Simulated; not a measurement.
# Current across vacuum gaps: Be(0001) / 3.5 Å vacuum / Be(0001) and others

Aim: how fast does the conductance fall with the vacuum gap, starting from Be(0001) / 3.5 Å vacuum / Be(0001)?

Program: an electronic-structure code. Level of theory: plane-wave DFT, PBE, PAW files; density and current solved under bias between two reservoirs (Landauer), atoms on ideal sites. Results are calculated unless marked as measured.

**1. The structure**

The cell holds 28 atoms: 28 Be. Cell: a = 2.287 Å, b = 2.287 Å, c = 64.083 Å, α = 90.0°, β = 90.0°, γ = 120.0°. It derives from Be. Regions: left lead, 14 atoms (14 Be); right lead, 14 atoms (14 Be). Vacuum lies along c.

**2. The sweep at 3.5 Å**

The density is solved on a 10×10 mesh with one point along the slab's normal, since vacuum closes the cell; the transmission takes a finer 22×22 mesh, because tunnelling weighs small parts of the zone. The current is taken at 300 K, and the energy step of 0.036 eV resolves that Fermi function; the density is filled with the wider smearing of 0.1 eV, which the coarser mesh needs. The outer part of each lead acts as a reservoir.

input.yaml

```yaml
crystal:
  lattice:
    - [2.2866, 0.0, 0.0]
    - [-1.1433, 1.9802536883, 0.0]
    - [0.0, 0.0, 64.0829]
  atoms:
    - { symbol: Be, position: [0.3333333333, 0.6666666667, 0.1092335085] }
    - { symbol: Be, position: [0.6666666667, 0.3333333333, 0.137191825] }
    - { symbol: Be, position: [0.3333333333, 0.6666666667, 0.1651501415] }
    - { symbol: Be, position: [0.6666666667, 0.3333333333, 0.193108458] }
    - { symbol: Be, position: [0.3333333333, 0.6666666667, 0.2210667744] }
    - { symbol: Be, position: [0.6666666667, 0.3333333333, 0.2490250909] }
    - { symbol: Be, position: [0.3333333333, 0.6666666667, 0.2769834074] }
    - { symbol: Be, position: [0.6666666667, 0.3333333333, 0.3049417239] }
    - { symbol: Be, position: [0.3333333333, 0.6666666667, 0.3329000404] }
    - { symbol: Be, position: [0.6666666667, 0.3333333333, 0.3608583569] }
    - { symbol: Be, position: [0.3333333333, 0.6666666667, 0.3888166734] }
    - { symbol: Be, position: [0.6666666667, 0.3333333333, 0.4167749899] }
    - { symbol: Be, position: [0.3333333333, 0.6666666667, 0.4447333064] }
    - { symbol: Be, position: [0.6666666667, 0.3333333333, 0.4726916229] }
    - { symbol: Be, position: [0.6666666667, 0.3333333333, 0.5273083771] }
    - { symbol: Be, position: [0.3333333333, 0.6666666667, 0.5552666936] }
    - { symbol: Be, position: [0.6666666667, 0.3333333333, 0.5832250101] }
    - { symbol: Be, position: [0.3333333333, 0.6666666667, 0.6111833266] }
    - { symbol: Be, position: [0.6666666667, 0.3333333333, 0.6391416431] }
    - { symbol: Be, position: [0.3333333333, 0.6666666667, 0.6670999596] }
    - { symbol: Be, position: [0.6666666667, 0.3333333333, 0.6950582761] }
    - { symbol: Be, position: [0.3333333333, 0.6666666667, 0.7230165926] }
    - { symbol: Be, position: [0.6666666667, 0.3333333333, 0.7509749091] }
    - { symbol: Be, position: [0.3333333333, 0.6666666667, 0.7789332256] }
    - { symbol: Be, position: [0.6666666667, 0.3333333333, 0.806891542] }
    - { symbol: Be, position: [0.3333333333, 0.6666666667, 0.8348498585] }
    - { symbol: Be, position: [0.6666666667, 0.3333333333, 0.862808175] }
    - { symbol: Be, position: [0.3333333333, 0.6666666667, 0.8907664915] }
kpoints:
  mp_grid: { grid: [10, 10, 1] }
hamiltonian:
  xc: pbe
scf:
  occupations: { method: fermi_dirac, width: 0.1 }
  max_iter: 80
output:
  current_voltage:
    leads: [[6, 8], [20, 22]]
    bias: [0.25, 0.5, 1.0]
    kmesh: [22, 22]
    de: 0.036
    electrode_ends: [13, 14]
  write_potential: true
  write_density: true
  volumetric_format: npy
  elf: true
```

Launch:

```
> dft run input.yaml --threads 8 --pin off --max-ram 14336MiB --backend cpu --events-out ev --progress --plain --runs-dir out
```

Numbers of over 12 decimals in the logs are rounded to 6 here.

Log:

```text
Engine: dft, x86_64-unknown-linux-gnu
Pseudopotentials: kind: paw
Pseudopotential: Be, paw, valence charge 2, recommended cutoff 420 eV (normal), Be.paw
Functional definition: PBE
  parameter kappa = 0.804
  parameter beta = 0.066725
  exchange = pbe_x(kappa = kappa, mu = beta*pi^2/3)
  correlation = pbe_c(beta = beta)
Crystal: 28 atoms, lattice volume = 290.170 Å³
Basis set: ecut = 420 eV, 5663 PW (Γ)
Bands: 56, of which v1, the nominal top of the filled ones, is band 28 counted from 1 (27 counted from 0)
Symmetry: 12 space group operations
Space group: P-6m2 (ITA 187), of the structure as read, at distance tolerance 6.6e-5 Å
k-points: 14 of 100 (time reversal used)
Non-local potential: Be, projectors of the file, l = 0: 2, l = 1: 2, l = 2: 1
PAW form: soft (Blöchl's): semilocal exchange-correlation on the pseudo side does not see the compensation charge
PAW one-centre angular grid: Be, 110 points (default); XC on 64 Gauss nodes
Initial density: superposition of atomic densities (neutral atoms: chi_scale 0, normalization atom), corrected by the library's trained network
Initial wavefunctions: pseudopotential atomic-orbital guess
Functional: x = pbe(κ = 0.804, μ = 0.219515), c = pbe(β = 0.066725)
SCF iter   1: F=—  HF=-2595.246349 eV  |F-HF|=—  |Δ(HF+E_count)|=         —  Δρ=3.52e-3  dr2=5.21e0  ethr=1.77e-3  ⟨swp⟩=9.6  Hψ=5655  notcnv=0  defer=145
preconditioner: auto → LDOS  [metal: Δε(μ)=0.039 eV  Ē_g=9.382 eV  σ=0.100 eV  W_gap=0.10  n_scr=42 (ndim 8)  ℏωp=16.3 eV  f_vac=0.159  D(μ)=4.77/eV (n_scr^D=34)  β→1.0]
SCF iter   2: F=—  HF=-2595.178071 eV  |F-HF|=—  |Δ(HF+E_count)|=   6.83e-2  Δρ=1.14e-3  dr2=2.60e-1  ethr=1.77e-3  ⟨swp⟩=1.6  Hψ=946  notcnv=0  defer=133
SCF iter   3: F=—  HF=-2595.174623 eV  |F-HF|=—  |Δ(HF+E_count)|=   3.45e-3  Δρ=2.49e-4  dr2=9.82e-3  ethr=4.63e-4  ⟨swp⟩=1.2  Hψ=617  notcnv=0  defer=138
SCF iter   4: F=—  HF=-2595.174506 eV  |F-HF|=—  |Δ(HF+E_count)|=   1.17e-4  Δρ=4.33e-5  dr2=1.49e-4  ethr=1.75e-5  ⟨swp⟩=1.6  Hψ=716  notcnv=0  defer=138
SCF iter   5: F=—  HF=-2595.174501 eV  |F-HF|=—  |Δ(HF+E_count)|=   4.87e-6  Δρ=1.72e-5  dr2=3.39e-6  ethr=2.66e-7  ⟨swp⟩=2.2  Hψ=974  notcnv=0  defer=138
SCF iter   6: F=—  HF=-2595.174532 eV  |F-HF|=—  |Δ(HF+E_count)|=   3.07e-5  Δρ=5.24e-6  dr2=2.44e-7  ethr=1.79e-10  ⟨swp⟩=21.9  Hψ=5691  notcnv=0
SCF iter   7: F=-2595.174532 eV  HF=-2595.174532 eV  |F-HF|=6.05e-8  |Δ(HF+E_count)|=   2.59e-9  Δρ=1.85e-6  dr2=7.10e-8  ethr=1.79e-10  ⟨swp⟩=3.0  Hψ=1572  notcnv=0
SCF 1 converged in 7 iterations: F = -2595.174532 eV  dr2 = 7.10e-8
  greatest PAW one-centre occupation: 0.365 electrons in one spin orbital (limit 2), on the Be atom at site 26 (counted from 0), in its partial waves of l = 0
bias +0 V, iteration  1: dr2 4.26e-2 eV, mean Fermi level 4.8763 eV
bias +0 V, iteration  2: dr2 7.22e-4 eV, mean Fermi level 4.8804 eV
bias +0 V, iteration  3: dr2 6.26e-5 eV, mean Fermi level 4.8798 eV
bias +0 V, iteration  4: dr2 5.62e-7 eV, mean Fermi level 4.8800 eV
bias +0 V, iteration  5: dr2 7.71e-8 eV, mean Fermi level 4.8800 eV
bias +0.25 V, iteration  1: dr2 9.26e0 eV, mean Fermi level 4.8757 eV
bias +0.25 V, iteration  2: dr2 9.35e-1 eV, mean Fermi level 4.8737 eV
bias +0.25 V, iteration  3: dr2 2.78e-2 eV, mean Fermi level 4.8759 eV
bias +0.25 V, iteration  4: dr2 1.21e-3 eV, mean Fermi level 4.8758 eV
bias +0.25 V, iteration  5: dr2 1.87e-5 eV, mean Fermi level 4.8757 eV
bias +0.25 V, iteration  6: dr2 1.44e-6 eV, mean Fermi level 4.8757 eV
bias +0.25 V, iteration  7: dr2 1.86e-7 eV, mean Fermi level 4.8757 eV
bias +0.25 V, iteration  8: dr2 3.67e-8 eV, mean Fermi level 4.8757 eV
bias +0.5 V, iteration  1: dr2 1.32e-1 eV, mean Fermi level 4.8674 eV
bias +0.5 V, iteration  2: dr2 4.58e-3 eV, mean Fermi level 4.8688 eV
bias +0.5 V, iteration  3: dr2 2.26e-4 eV, mean Fermi level 4.8684 eV
bias +0.5 V, iteration  4: dr2 2.12e-5 eV, mean Fermi level 4.8684 eV
bias +0.5 V, iteration  5: dr2 6.17e-7 eV, mean Fermi level 4.8684 eV
bias +0.5 V, iteration  6: dr2 2.17e-7 eV, mean Fermi level 4.8684 eV
bias +0.5 V, iteration  7: dr2 3.27e-8 eV, mean Fermi level 4.8684 eV
bias +1 V, iteration  1: dr2 3.00e-2 eV, mean Fermi level 4.8543 eV
bias +1 V, iteration  2: dr2 5.59e-3 eV, mean Fermi level 4.8571 eV
bias +1 V, iteration  3: dr2 1.89e-3 eV, mean Fermi level 4.8561 eV
bias +1 V, iteration  4: dr2 3.36e-4 eV, mean Fermi level 4.8563 eV
bias +1 V, iteration  5: dr2 7.30e-6 eV, mean Fermi level 4.8563 eV
bias +1 V, iteration  6: dr2 2.72e-6 eV, mean Fermi level 4.8563 eV
bias +1 V, iteration  7: dr2 9.22e-7 eV, mean Fermi level 4.8563 eV
bias +1 V, iteration  8: dr2 7.72e-7 eV, mean Fermi level 4.8564 eV
bias +1 V, iteration  9: dr2 9.01e-8 eV, mean Fermi level 4.8564 eV
transmission: 155 of 1508 steps passed
transmission: 316 of 1508 steps passed
[...]
transmission: 1508 of 1508 steps passed
WARN: The output density's exchange-correlation potential varies sharply where the density is thin. Do not read a vacuum level from v_tot or v_xc, or from such a field of the output density. On a cell that repeats whose density bears no net charge and no dipole along the vacuum's axis use v_es (v_loc + v_h of the components); under efield.dipole_correction with no amplitude use v_es + v_field, which holds any externa [...]
SCF converged after 7 iterations
Free energy (F): -2595.174532 eV
Harris-Foulkes:  -2595.174532 eV  (|F-HF|=6.05e-8)
Internal energy: -2594.997639 eV  (E = F + TS)
E sigma→0 (E₀):  -2595.086085 eV
Entropy (-TS):   -0.176893 eV (-6.318 meV/atom)
Fermi energy:    4.879752 eV
--- Per-component energies (eV) ---
  E_band       = 15.247127
  E_kinetic    = 570.644748
  E_local      = -21279.053598  (includes V_loc(G=0)·N_el)
  E_nonlocal   = 124.095051
  E_hartree    = 10606.118129
  E_xc         = -546.753088
  E_vxc        = -573.239407  (∫ρ·V_xc dr)
  E_paw        = -1667.406239  (= ΣΔE_a)
  E_vpaw       = -39.430720  (= ΣTr[D̂ρ^β])
  E_aug_tail   = -0.000020  (compensation charges beyond the density's cutoff)
  E_ewald      = 9597.357377
  E_smearing   = -0.176893  (= −TS)
  E_closure    = -0.000000  (closes the sum)
  Σ components = -2595.174532   (vs F -2595.174532, Δ=0.00e0)
--- Band table (eV; the first three rows and the last of 14) ---
  k-point 0: bands = [... 24 lower, 0.3092, 0.3658, 1.2900, 2.2967, 2.2968, 3.1659, 6.4752, 6.5319, ... 24 higher]
  k-point 1: bands = [... 24 lower, 0.6547, 0.7152, 1.6438, 2.6228, 2.6231, 3.4516, 6.5765, 6.6373, ... 24 higher]
  k-point 2: bands = [... 24 lower, 1.6710, 1.7447, 2.6932, 3.5777, 3.5789, 4.2739, 6.7988, 6.8771, ... 24 higher]
  k-point 13: bands = [... 24 lower, 4.6504, 4.6550, 4.7021, 4.7022, 4.8491, 4.8562, 4.9495, 4.9982, ... 24 higher]
--- Current–voltage curve ---
  leads      : [6, 8] from 7.00 to 30.29 and [20, 22] from 33.79 to 57.08 Å, reservoirs outside 21.82 and 42.26
  electrodes : end at 30.29 and 33.79 Å
  density    : 81 bands, filled at a thermal energy of 1.000e-1 eV; current at 300 K
  bias (V)   current (A)   every other point   every other energy   edges, levels   drop (V)   electrons moved   misfit (meV)   iterations
        +0      0.0000e0            0.0000e0             0.0000e0        0.0000e0     +0.000            0.00e0           68.2   5
     +0.25     5.3233e-7           4.4893e-7            5.3242e-7      1.3908e-12     +0.194           6.52e-4           82.6   8
      +0.5     8.5351e-7           8.7985e-7            8.5371e-7      2.4228e-11     +0.428           1.99e-3           91.8   7
        +1     1.3658e-6           1.4395e-6            1.3660e-6      2.7257e-11     +0.875           5.92e-3          110.8   9
  At 0 V the conductance is 2.4960e-6 S, 5.5123e13 S/m².
```

It took 40 s on 8 threads of Intel Xeon Platinum 8488C (Sapphire Rapids), shared host; peak memory 1.4 GiB.

Numbers from this step:

| Quantity | Value |
| --- | --- |
| free energy | -2595.1745 eV |
| energy at zero smearing | -2595.0861 eV |
| Fermi energy | 4.880 eV |
| conductance at 0 V | 5.51e13 S/m² |
| conductance at 0 V per cell | 0.03221 G₀ |
| current at 0.25 V | 5.32e-7 A |
| voltage drop at 0.25 V | 0.1941 V |
| current at 0.5 V | 8.54e-7 A |
| voltage drop at 0.5 V | 0.4277 V |
| current at 1 V | 1.37e-6 A |
| voltage drop at 1 V | 0.8751 V |
| cell area | 4.528 Å² |
| I/V at the lowest positive bias, per cell | 0.02748 G₀ |

Cell area 4.528 Å². The current through one cell, I by bias:

```
bias (V)  current through one cell, I (μA)
   0.000                                 0
   0.250                             0.532
   0.500                             0.854
   1.000                              1.37
```

Curves for up to five of the biases; the window between the two Fermi levels is ±V/2. Table of transmission per spin, zone mean by energy, zero at the mean Fermi level; read off at these points:

```
energy (eV)     0 V  0.25 V    0.5 V      1 V
     -0.792       -       -        -   0.0260
     -0.720       -       -        -   0.0269
     -0.648       -       -        -   0.0278
     -0.540       -       -   0.0315   0.0247
     -0.468       -       -   0.0322   0.0261
     -0.396       -  0.0361   0.0364   0.0226
     -0.324       -  0.0386   0.0287   0.0227
     -0.252  0.0431  0.0466   0.0293   0.0197
     -0.144  0.0587  0.0327   0.0267   0.0153
     -0.072  0.0357  0.0295   0.0260   0.0152
      0.000  0.0314  0.0295   0.0179   0.0143
      0.072  0.0320  0.0244   0.0187   0.0144
      0.144  0.0316  0.0211   0.0194   0.0205
      0.252  0.0244  0.0233   0.0193   0.0176
      0.324       -  0.0245   0.0200   0.0112
      0.396       -  0.0247   0.0247   0.0107
      0.468       -       -   0.0133   0.0142
      0.540       -       -  0.00498   0.0155
      0.648       -       -        -  0.00978
      0.720       -       -        -   0.0101
      0.792       -       -        -   0.0103
```

Open channels of the leads at 0 V, zone mean against energy, zero at the Fermi level:

```
energy (eV)  channels left  channels right
     -0.288          0.248           0.248
     -0.252          0.223           0.223
     -0.216          0.223           0.223
     -0.180          0.223           0.223
     -0.144          0.223           0.223
     -0.108          0.198           0.198
     -0.072          0.198           0.198
     -0.036          0.186           0.186
      0.000          0.186           0.186
      0.036          0.186           0.186
      0.072          0.186           0.186
      0.108          0.161           0.161
      0.144          0.161           0.161
      0.180          0.136           0.136
      0.216          0.136           0.136
      0.252          0.136           0.136
      0.288          0.136           0.136
```

The Hartree potential energy less that at 0 V, planar mean by z:

```
z (Å)  0.25 V (eV)  0.5 V (eV)  1 V (eV)
    0     -0.00414     -0.0101   -0.0204
    2       0.0410      0.0802     0.160
    4       0.0859       0.170     0.340
    6        0.120       0.238     0.477
    8        0.122       0.240     0.480
   10        0.121       0.239     0.478
   12        0.120       0.237     0.473
   14        0.117       0.233     0.465
   16        0.112       0.227     0.454
   18        0.107       0.220     0.444
   20        0.101       0.213     0.433
   22       0.0952       0.208     0.428
   24       0.0936       0.208     0.431
   26       0.0922       0.210     0.435
   28       0.0894       0.214     0.445
   30       0.0806       0.203     0.424
   32       0.0125      0.0447    0.0662
   34      -0.0475      -0.118    -0.259
   36      -0.0810      -0.194    -0.394
   38      -0.0841      -0.199    -0.414
   40      -0.0930      -0.212    -0.437
   42      -0.0959      -0.214    -0.436
   44       -0.103      -0.221    -0.445
   46       -0.110      -0.230    -0.462
   48       -0.118      -0.242    -0.484
   50       -0.124      -0.252    -0.504
   52       -0.127      -0.258    -0.516
   54       -0.128      -0.260    -0.519
   56       -0.129      -0.261    -0.519
   58       -0.128      -0.258    -0.511
   60      -0.0962      -0.193    -0.385
   62      -0.0513      -0.104    -0.208
```

Electrostatic potential energy in the ca plane at fractional y = 0.333, with atoms of Be within 0.2 Å of it. With pseudopotentials it is smooth inside the atoms' cores, unlike the true potential.

Values in eV, 5 rows by 16 columns, each cell a mean:
```
  2  -3 -20   3   3 -14  -9   3   1 -21   2   4   9  10  10  10
  5  -7 -29   3   4 -22 -15   5  -1 -32   0   6   9  10  10  10
  2  -2 -18   2   2 -13  -7   2   1 -19   2   3   9  10  10  10
 -4   3   1   0  -2   2   3  -4   2   1   2  -3   8  10  10  10
 -4   3   1   0  -2   2   3  -3   2   1   2  -2   8  10  10  10
```
Columns run along c (16.0 Å, from fractional 0.72 to 0.97 of the cell; values clipped at the 3rd and 97th percentile), rows up along a (2.3 Å). Atoms in or near the plane, at fractional coordinates: Be at (0.75, 0.67), Be at (0.81, 0.67), Be at (0.86, 0.67).

ELF in the ca plane at fractional y = 0.333, with atoms of Be within 0.2 Å of it. It is the smooth field of the valence electrons, not physical close to the nuclei.

Ten even steps from '0' (0.00) to '9' (0.83), each cell a mean:
```
77776213677777521477777752147789986310000000
88885001688887400268888730027899986410000000
99884001589987300168998720027899986420000000
88885002688887400268888730037899986410000000
76776435776677643577667753357778876310000000
54567666764456766676445666666556775310000000
43467777763346777765335677776545665310000000
54567656765457665676546766666666775310000000
```
Columns run along c (16.0 Å, from fractional 0.72 to 0.97 of the cell), rows up along a (2.3 Å). Atoms in or near the plane, at fractional coordinates: Be at (0.75, 0.67), Be at (0.81, 0.67), Be at (0.86, 0.67).

Valence density in the ca plane at fractional y = 0.333, with atoms of Be within 0.2 Å of it. It is the smooth field of the valence electrons, not physical close to the nuclei.

Ten even steps from '0' (0.00 e/Å³) to '9' (0.28 e/Å³), each cell a mean:
```
99999878999999987999999998899999631000000000
99999647999999964899999985589999631000000000
99999527999999953799999984389999631000000000
99999758999999965899999986689999631000000000
99999889999999988999999998899998631000000000
88888998888888899888888889988898631000000000
88888898888888889888888889988888631000000000
88888999888888899888888889988898631000000000
```
Columns run along c (16.0 Å, from fractional 0.72 to 0.97 of the cell), rows up along a (2.3 Å). Atoms in or near the plane, at fractional coordinates: Be at (0.75, 0.67), Be at (0.81, 0.67), Be at (0.86, 0.67).

I/V at 0.25 V is 0.02748 G0 per cell.

By hand: at 1 V the transmission averages 0.0173 per spin between −V/2 and V/2, so I ≈ G0 T V = 7.748×10⁻⁵ S × 0.0173 × 1 V = 1.3e-6 A, against 1.4e-6 A from the program's sum.

[end of part 1 of 2]

[Logs are printed without paths, hosts, clocks, repeated set-up lines and the standing remarks that a program may print on its own settings, such as how far it seeks lower states.]

[Hosts, paths, dates, database ids (printed as entryN), source tags and the programs' standing remarks are cut or masked in the printed files.]
